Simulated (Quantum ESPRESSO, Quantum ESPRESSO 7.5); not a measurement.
# 1T-PtS2, 2 layers, AA stacking against a metal electrode: a series in the charge of the slab

Wanted: a table for 1T-PtS2, 2 layers, AA stacking against a metal electrode against the charge of the slab, and what can be fitted to it.

Main program and level: Quantum ESPRESSO 7.5; plane-wave DFT, PBE, GBRV ultrasoft pseudopotentials (geometry by pw.x at PBE-D3(BJ), GBRV ultrasoft).

### 1. The starting structure

The cell holds 6 atoms: 4 S and 2 Pt. Its edges and angles: a = 3.570 Å, b = 3.570 Å, c = 23.228 Å, α = 90.0°, β = 90.0°, γ = 120.0°. It derives from PtS2. Vacuum lies along c.

Coordinates:

```cif
data_structure
_symmetry_space_group_name_H-M 'P 1'
_symmetry_Int_Tables_number 1
_cell_length_a 3.5700
_cell_length_b 3.5700
_cell_length_c 23.2282
_cell_angle_alpha 90.000
_cell_angle_beta 90.000
_cell_angle_gamma 120.000
_cell_volume 256.38
loop_
_atom_site_label
_atom_site_type_symbol
_atom_site_fract_x
_atom_site_fract_y
_atom_site_fract_z
_atom_site_occupancy
S1 S 0.66667 0.33333 0.34441 1
Pt2 Pt 0.00000 0.00000 0.38776 1
S3 S 0.33333 0.66667 0.43112 1
S4 S 0.66667 0.33333 0.56888 1
Pt5 Pt 0.00000 0.00000 0.61224 1
S6 S 0.33333 0.66667 0.65559 1
```

Set-up: The slab is relaxed neutral under PBE-D3(BJ), then held. ESM with bc3: vacuum below and a metal electrode about 6 Å above the top atoms. Fermi-Dirac smearing of 0.004 Ry and a dense mesh. Charges are set per cell from the starting area.

Members 2, 3, 4.5, 6, 7 and 8 took the same steps and show in the table alone.

### 2. Variable-cell relaxation of the reference

What the set-up leaves free in this member is relaxed.

ref.relax.in reads:

```
&control
  prefix = 'ref.relax'
  outdir = './out'
  pseudo_dir = './pseudo'
  nstep = 80
  forc_conv_thr = 0.0004
  calculation = 'vc-relax'
  etot_conv_thr = 1e-06
/
&system
  ibrav = 0
  nat = 6
  ntyp = 2
  ecutwfc = 50
  ecutrho = 250
  vdw_corr = 'grimme-d3'
  dftd3_version = 4
  occupations = 'smearing'
  smearing = 'fd'
  degauss = 0.004
/
&electrons
  conv_thr = 1e-09
  mixing_beta = 0.4
  electron_maxstep = 120
  mixing_mode = 'plain'
/
&ions
/
&cell
  cell_dofree = '2Dxy'
  press_conv_thr = 0.3
/
ATOMIC_SPECIES
  S   32.0600  s_pbe_v1.4.uspp.F.UPF
  Pt  195.0840  pt_pbe_v1.4.uspp.F.UPF
CELL_PARAMETERS angstrom
  3.57000000000000 0.00000000000000 0.00000000000000
  -1.78500000000000 3.09171069151045 0.00000000000000
  0.00000000000000 0.00000000000000 23.22817278676077
ATOMIC_POSITIONS crystal
  S   0.666666666700 0.333333333300 0.344409354685
  Pt  0.000000000000 0.000000000000 0.387763741874
  S   0.333333333300 0.666666666700 0.431118129063
  S   0.666666666700 0.333333333300 0.568881870937
  Pt  0.000000000000 0.000000000000 0.612236258126
  S   0.333333333300 0.666666666700 0.655590645315
K_POINTS automatic
  12 12 1 0 0 0
```

Launch:

```console
$ OMP_NUM_THREADS=1 mpirun -n 4 pw.x -nk 4 -in ref.relax.in > ref.relax.out
```

What it wrote:

```text
Program PWSCF v.7.5 starts
[citation notice left out]

     Parallel version (MPI & OpenMP), running on       4 processor cores
     Number of MPI processes:                 4
     Threads/MPI process:                     1

     MPI processes distributed on     1 nodes
[...]
Current dimensions of program PWSCF are:
     Max number of different atomic species (ntypx) = 10
     Max number of k-points (npk) =  40000
     Max angular momentum in pseudopotentials (lmaxx) =  4
     Message from routine setup:
     using ibrav=0 with symmetry is DISCOURAGED, use correct ibrav instead

     K-points division:     npool     =       4
     Subspace diagonalization in iterative solution of the eigenvalue problem:
     a serial algorithm will be used

     G-vector sticks info
     --------------------
     sticks:   dense  smooth     PW     G-vecs:    dense   smooth      PW
     Sum         769     637    187               115193    82637   13349

     Using Slab Decomposition

     bravais-lattice index     =            0
     lattice parameter (alat)  =       6.7463  a.u.
     unit-cell volume          =    1730.1299 (a.u.)^3
     number of atoms/cell      =            6
     number of atomic types    =            2
     number of electrons       =        56.00
     number of Kohn-Sham states=           34
     kinetic-energy cutoff     =      50.0000  Ry
     charge density cutoff     =     250.0000  Ry
     scf convergence threshold =      1.0E-09
     mixing beta               =       0.4000
     number of iterations used =            8  plain     mixing
     energy convergence thresh.=      1.0E-06
     force convergence thresh. =      4.0E-04
     press convergence thresh. =      3.0E-01
     Exchange-correlation=  SLA  PW   PBX  PBC
                           (   1   4   3   4   0   0   0)
     nstep                     =           80

     celldm(1)=   6.746322  celldm(2)=   0.000000  celldm(3)=   0.000000
     celldm(4)=   0.000000  celldm(5)=   0.000000  celldm(6)=   0.000000

     crystal axes: (cart. coord. in units of alat)
               a(1) = (   1.000000   0.000000   0.000000 )
               a(2) = (  -0.500000   0.866025   0.000000 )
               a(3) = (   0.000000   0.000000   6.506491 )

     reciprocal axes: (cart. coord. in units 2 pi/alat)
               b(1) = (  1.000000  0.577350 -0.000000 )
               b(2) = (  0.000000  1.154701  0.000000 )
               b(3) = (  0.000000 -0.000000  0.153693 )

     PseudoPot. # 1 for S  read from file:
     ./pseudo/s_pbe_v1.4.uspp.F.UPF
     Pseudo is Ultrasoft + core correction, Zval =  6.0
     Generated by new atomic code, or converted to UPF format
     Using radial grid of  907 points,  6 beta functions with:
                l(1) =   0
                l(2) =   0
                l(3) =   1
                l(4) =   1
                l(5) =   2
                l(6) =   2
     Q(r) pseudized with  8 coefficients,  rinner =    1.300   1.300   1.300
                                                       1.300   1.300

     PseudoPot. # 2 for Pt read from file:
     ./pseudo/pt_pbe_v1.4.uspp.F.UPF
     Pseudo is Ultrasoft + core correction, Zval = 16.0
     Generated by new atomic code, or converted to UPF format
     Using radial grid of  985 points,  6 beta functions with:
                l(1) =   0
                l(2) =   0
                l(3) =   1
                l(4) =   1
                l(5) =   2
                l(6) =   2
     Q(r) pseudized with  8 coefficients,  rinner =    1.300   1.300   1.300
                                                       1.300   1.300

     atomic species   valence    mass     pseudopotential
     S                 6.00    32.06000     S ( 1.00)
     Pt               16.00   195.08400     Pt( 1.00)

     12 Sym. Ops., with inversion, found

   Cartesian axes

     site n.     atom                  positions (alat units)
         1        S      tau(   1) = (   0.5000000   0.2886751   2.2408964  )
         2        Pt     tau(   2) = (   0.0000000   0.0000000   2.5229813  )
         3        S      tau(   3) = (  -0.0000000   0.5773503   2.8050662  )
         4        S      tau(   4) = (   0.5000000   0.2886751   3.7014248  )
         5        Pt     tau(   5) = (   0.0000000   0.0000000   3.9835097  )
         6        S      tau(   6) = (  -0.0000000   0.5773503   4.2655946  )

     --------------------------------------------
     DFT-D3 Dispersion Correction (3-body terms):
     --------------------------------------------
       Reference C6 values for interpolation:

         atom   Coordination number   C6
         S          0.000           268.01
         S          0.995           261.99
         S          1.990           251.62
         Pt         0.000           782.29
         Pt         1.919           692.72
         Pt         6.667           673.75

       Values used:

         atom   Coordination number  R0_AB[au]  C6      C8
         S          3.969            3.128    251.62  12327.25
         Pt         6.343            3.168    673.75  70061.90
         S          4.008            3.128    251.62  12327.25
         S          4.008            3.128    251.62  12327.25
         Pt         6.343            3.168    673.75  70061.90
         S          3.969            3.128    251.62  12327.25

         Molecular C6 ( Ry / a.u.^6 ) =     13291.14

     number of k points=    19  Fermi-Dirac smearing, width (Ry)=  0.0040
                       cart. coord. in units 2pi/alat
        k(    1) = (   0.0000000   0.0000000   0.0000000), wk =   0.0138889
        k(    2) = (   0.0000000   0.0962250   0.0000000), wk =   0.0833333
        k(    3) = (   0.0000000   0.1924501   0.0000000), wk =   0.0833333
        k(    4) = (   0.0000000   0.2886751   0.0000000), wk =   0.0833333
        k(    5) = (   0.0000000   0.3849002   0.0000000), wk =   0.0833333
        k(    6) = (   0.0000000   0.4811252   0.0000000), wk =   0.0833333
        k(    7) = (   0.0000000  -0.5773503   0.0000000), wk =   0.0416667
        k(    8) = (   0.0833333   0.1443376   0.0000000), wk =   0.0833333
        k(    9) = (   0.0833333   0.2405626   0.0000000), wk =   0.1666667
        k(   10) = (   0.0833333   0.3367877   0.0000000), wk =   0.1666667
[...]
k(   19) = (   0.3333333   0.5773503   0.0000000), wk =   0.0277778

     Dense  grid:   115193 G-vectors     FFT dimensions: (  36,  36, 225)

     Smooth grid:    82637 G-vectors     FFT dimensions: (  32,  32, 200)

     Estimated max dynamical RAM per process >     214.43 MB

[...]
Energy error            =      2.2E-02 Ry
     Gradient error          =      2.4E-02 Ry/Bohr
     Cell gradient error     =      1.3E+01 kbar

     number of scf cycles    =   3
     number of bfgs steps    =   2

     enthalpy           old  =    -518.0503954322 Ry
     enthalpy           new  =    -518.0721136059 Ry

     CASE: enthalpy          _new < enthalpy          _old

     new trust radius        =       0.0589169421 bohr
     new conv_thr            =       0.0000000006 Ry

     new unit-cell volume =   1803.89268 a.u.^3 (   267.30932 Ang^3 )
     density =      3.22038 g/cm^3

CELL_PARAMETERS (angstrom)
   3.645307820  -0.000000000   0.000000000
  -1.822653910   3.156929177   0.000000000
   0.000000000   0.000000000  23.228172787

ATOMIC_POSITIONS (crystal)
S                0.6666666667        0.3333333333        0.3377537843
Pt              -0.0000000000       -0.0000000000        0.3881464809
S                0.3333333333        0.6666666667        0.4380433510
S                0.6666666667        0.3333333333        0.5619566490
Pt              -0.0000000000       -0.0000000000        0.6118535191
S                0.3333333333        0.6666666667        0.6622462157

[...]
NEW-OLD atomic charge density approx. for the potential
     New effective cutoffs (rho, wfc):  249.03   49.97

     negative rho (up, down):  3.553E-01 0.000E+00

     total cpu time spent up to now is      159.8 secs

     per-process dynamical memory:   128.0 Mb

[...]
!    total energy              =    -518.07609258 Ry
[...]
Total force =     0.018931     Total SCF correction =     0.000123
[...]
number of bfgs steps    =   3
[...]
new trust radius        =       0.0744385880 bohr
[...]
!    total energy              =    -518.08017572 Ry
[...]
Total force =     0.006716     Total SCF correction =     0.000021
[...]
number of bfgs steps    =   4
[...]
new trust radius        =       0.0909631578 bohr
[...]
!    total energy              =    -518.08377718 Ry
[...]
Total force =     0.017793     Total SCF correction =     0.000007
[...]
number of bfgs steps    =   5
[...]
new trust radius        =       0.0742163553 bohr
[...]
!    total energy              =    -518.08676913 Ry
[...]
Total force =     0.009608     Total SCF correction =     0.000037
[...]
number of bfgs steps    =  17
[...]
new trust radius        =       0.1395632961 bohr
[...]
Self-consistent Calculation

     iteration #  1     ecut=    50.00 Ry     beta= 0.40
     Davidson diagonalization with overlap
     c_bands:  1 eigenvalues not converged
     ethr =  1.00E-06,  avg # of iterations = 14.5

     negative rho (up, down):  3.597E-01 0.000E+00

     total cpu time spent up to now is      851.1 secs

     total energy              =    -518.07286968 Ry
     estimated scf accuracy    <       0.03588771 Ry

[...]
iteration # 13     ecut=    50.00 Ry     beta= 0.40
[...]
negative rho (up, down):  3.597E-01 0.000E+00

[...]
End of self-consistent calculation

          k = 0.0000 0.0000 0.0000 ( 10377 PWs)   bands (ev):

   -52.2630 -52.2630 -52.2630 -52.2630 -52.1538 -52.1537 -13.7657 -13.4130
   -11.5347 -10.9456  -5.1575  -5.0971  -5.0971  -5.0699  -5.0699  -4.1998
    -2.3379  -2.3379  -2.3147  -2.3147  -0.8124  -0.1809  -0.1787   0.1116
     0.1116   0.3255   0.3255   1.1634   3.5634   3.5634   4.0068   4.0068
     6.0003   6.0531

          k = 0.0000 0.0963 0.0000 ( 10357 PWs)   bands (ev):

   -52.2643 -52.2643 -52.2633 -52.2633 -52.1536 -52.1536 -13.6788 -13.3262
   -11.5411 -10.9847  -5.2287  -5.0658  -5.0442  -5.0118  -4.9288  -4.1173
    -2.4878  -2.4401  -2.4217  -2.3820  -0.7909  -0.6371  -0.4022   0.1570
     0.2472   0.3684   0.4413   1.3869   3.1757   3.4281   3.5873   3.9092
     6.2160   6.2884

          k = 0.0000 0.1926 0.0000 ( 10365 PWs)   bands (ev):

   -52.2680 -52.2680 -52.2643 -52.2643 -52.1532 -52.1531 -13.4281 -13.0772
   -11.5592 -11.0906  -5.2757  -4.9603  -4.9017  -4.8549  -4.6440  -3.9307
    -2.9685  -2.8446  -2.5901  -2.5210  -1.2369  -1.1383  -0.1829   0.1721
     0.3283   0.3987   0.5003   1.2759   2.7573   2.8607   3.1864   3.7153
     6.6042   6.7361

          k = 0.0000 0.2889 0.0000 ( 10383 PWs)   bands (ev):

   -52.2731 -52.2731 -52.2656 -52.2656 -52.1525 -52.1525 -13.0470 -12.7045
   -11.5831 -11.2334  -5.2557  -4.8153  -4.7238  -4.6546  -4.2646  -4.0308
    -3.5720  -3.2128  -2.6872  -2.5931  -1.5463  -1.4170  -0.0615  -0.0346
    -0.0233   0.2209   0.3239   0.8653   2.2387   3.0013   3.0738   3.6302
     6.6100   7.0533

          k = 0.0000 0.3852 0.0000 ( 10341 PWs)   bands (ev):

   -52.2782 -52.2782 -52.2668 -52.2668 -52.1519 -52.1518 -12.6038 -12.2874
   -11.5992 -11.3724  -5.3608  -4.9977  -4.5908  -4.4953  -4.4756  -3.9657
    -3.6058  -3.0289  -2.5786  -2.4654  -1.7015  -1.4707  -0.8494  -0.4873
    -0.4314  -0.2314  -0.1810   0.5972   2.4476   3.1225   3.2457   3.7086
     6.4211   6.5930

          k = 0.0000 0.4815 0.0000 ( 10323 PWs)   bands (ev):

   -52.2819 -52.2819 -52.2678 -52.2678 -52.1514 -52.1513 -12.2191 -11.9683
   -11.5909 -11.4569  -5.7869  -5.5407  -4.5376  -4.4226  -4.2827  -3.6122
    -3.3004  -2.8670  -2.2233  -2.0915  -1.7769  -1.4640  -1.2529  -1.1358
    -1.0757  -0.8440  -0.6770   0.1361   2.9219   3.2141   3.4789   3.8332
     6.2846   6.4946

[...]
the Fermi energy is     1.8282 ev

!    total energy              =    -518.08699442 Ry
     estimated scf accuracy    <          2.0E-11 Ry
     smearing contrib. (-TS)   =      -0.00000555 Ry
     internal energy E=F+TS    =    -518.08698887 Ry

     The total energy is F=E-TS. E is the sum of the following terms:
     one-electron contribution =   -2954.13482572 Ry
     hartree contribution      =    1488.05332485 Ry
     xc contribution           =    -147.51206685 Ry
     ewald contribution        =    1095.65527817 Ry
     DFT-D3 Dispersion         =      -0.14869931 Ry

     convergence has been achieved in  13 iterations

     negative rho (up, down):  3.597E-01 0.000E+00

     Forces acting on atoms (cartesian axes, Ry/au):

     atom    1 type  1   force =     0.00000000   -0.00000000   -0.00449812
     atom    2 type  2   force =     0.00000000    0.00000000    0.00039992
     atom    3 type  1   force =    -0.00000000   -0.00000000    0.00443231
     atom    4 type  1   force =     0.00000000    0.00000000   -0.00443231
     atom    5 type  2   force =     0.00000000    0.00000000   -0.00039992
     atom    6 type  1   force =    -0.00000000    0.00000000    0.00449812

     Total force =     0.008949     Total SCF correction =     0.000042

     Computing stress (Cartesian axis) and pressure

     negative rho (up, down):  3.597E-01 0.000E+00
          total   stress  (Ry/bohr**3)                   (kbar)     P=        1.52
   0.00000524  -0.00000000   0.00000000            0.77       -0.00        0.00
   0.00000000   0.00000524   0.00000000            0.00        0.77        0.00
   0.00000000   0.00000000   0.00002043            0.00        0.00        3.01

     Energy error            =      2.3E-04 Ry
     Gradient error          =      4.5E-03 Ry/Bohr
     Cell gradient error     =      7.7E-01 kbar

     number of scf cycles    =  19
     number of bfgs steps    =  18

     enthalpy           old  =    -518.0867691349 Ry
     enthalpy           new  =    -518.0869944213 Ry

     CASE: enthalpy          _new < enthalpy          _old

     new trust radius        =       0.0125399766 bohr
     new conv_th
```

It took 19 min on 4 MPI ranks of Arm Neoverse V1, shared host; peak memory 0.96 GiB.

The steps of the relaxation (22 of 24):

```csv
step,energy less that of the first step (eV),largest force (eV/Å),volume (Å³)
1,0.0000,3.0952,256.38
2,-0.8309,1.6795,263.70
3,-1.1264,0.6210,267.82
4,-1.1805,0.2818,267.31
5,-1.2360,0.1096,264.16
6,-1.2850,0.2553,258.50
8,-1.3113,0.0545,252.92
9,-1.3116,0.0299,253.06
10,-1.3118,0.0413,253.19
11,-1.3120,0.0505,253.29
12,-1.3125,0.0602,253.41
13,-1.3132,0.0708,253.55
14,-1.3143,0.0831,253.74
15,-1.3159,0.0976,253.98
16,-1.3183,0.1138,254.29
17,-1.3217,0.1287,254.72
19,-1.3288,0.1157,256.01
20,-1.3298,0.0904,255.81
21,-1.3312,0.0396,255.35
22,-1.3315,0.0015,254.97
23,-1.3315,0.0005,254.98
24,-1.3313,0.0005,254.98
```

```csv
cell as run,before,after,change
a (Å),3.570,3.560,-0.3 %
b (Å),3.570,3.560,-0.3 %
```

The atoms that moved most (Å, along periodic axes as changes of fractional coordinates times the final cell, across vacuum about the mean position):

```csv
atom,dx,dy,dz,length
S3,0.000,0.000,0.418,0.418
S4,0.000,0.000,-0.418,0.418
Pt5,0.000,0.000,-0.215,0.215
Pt2,0.000,0.000,0.215,0.215
S6,0.000,0.000,0.019,0.019
S1,0.000,0.000,-0.019,0.019
```

The relaxed structure:

```xyz
6
Lattice="3.5603 0.0000 0.0000 -1.7801 3.0833 0.0000 0.0000 0.0000 23.2282" Properties=species:S:1:pos:R:3
S     1.7801    1.0278    7.9813
Pt    0.0000    0.0000    9.2216
S     0.0000    2.0555   10.4316
S     1.7801    1.0278   12.7965
Pt    0.0000    0.0000   14.0066
S     0.0000    2.0555   15.2469
```

 The last row is no step: it is a fresh SCF in the final cell with a new plane-wave basis, +0 meV from the row before.

Read from the output:

| Item | Value |
| --- | --- |
| free energy | -7048.9352 eV |
| Fermi energy | 1.851 eV |

(Continued in part 2 of 3.)

[Logs are printed without paths, hosts, clocks, repeated set-up lines and the standing remarks that a program may print on its own settings, such as how far it seeks lower states.]

[Hosts, paths, dates, database ids (printed as entryN), source tags and the programs' standing remarks are cut or masked in the printed files.]

[Maps of the electrostatic potential energy from the unnamed code leave out the sawtooth potential of an applied field or a dipole correction, so their vacuum need not be flat; planar profiles and work functions include it.]
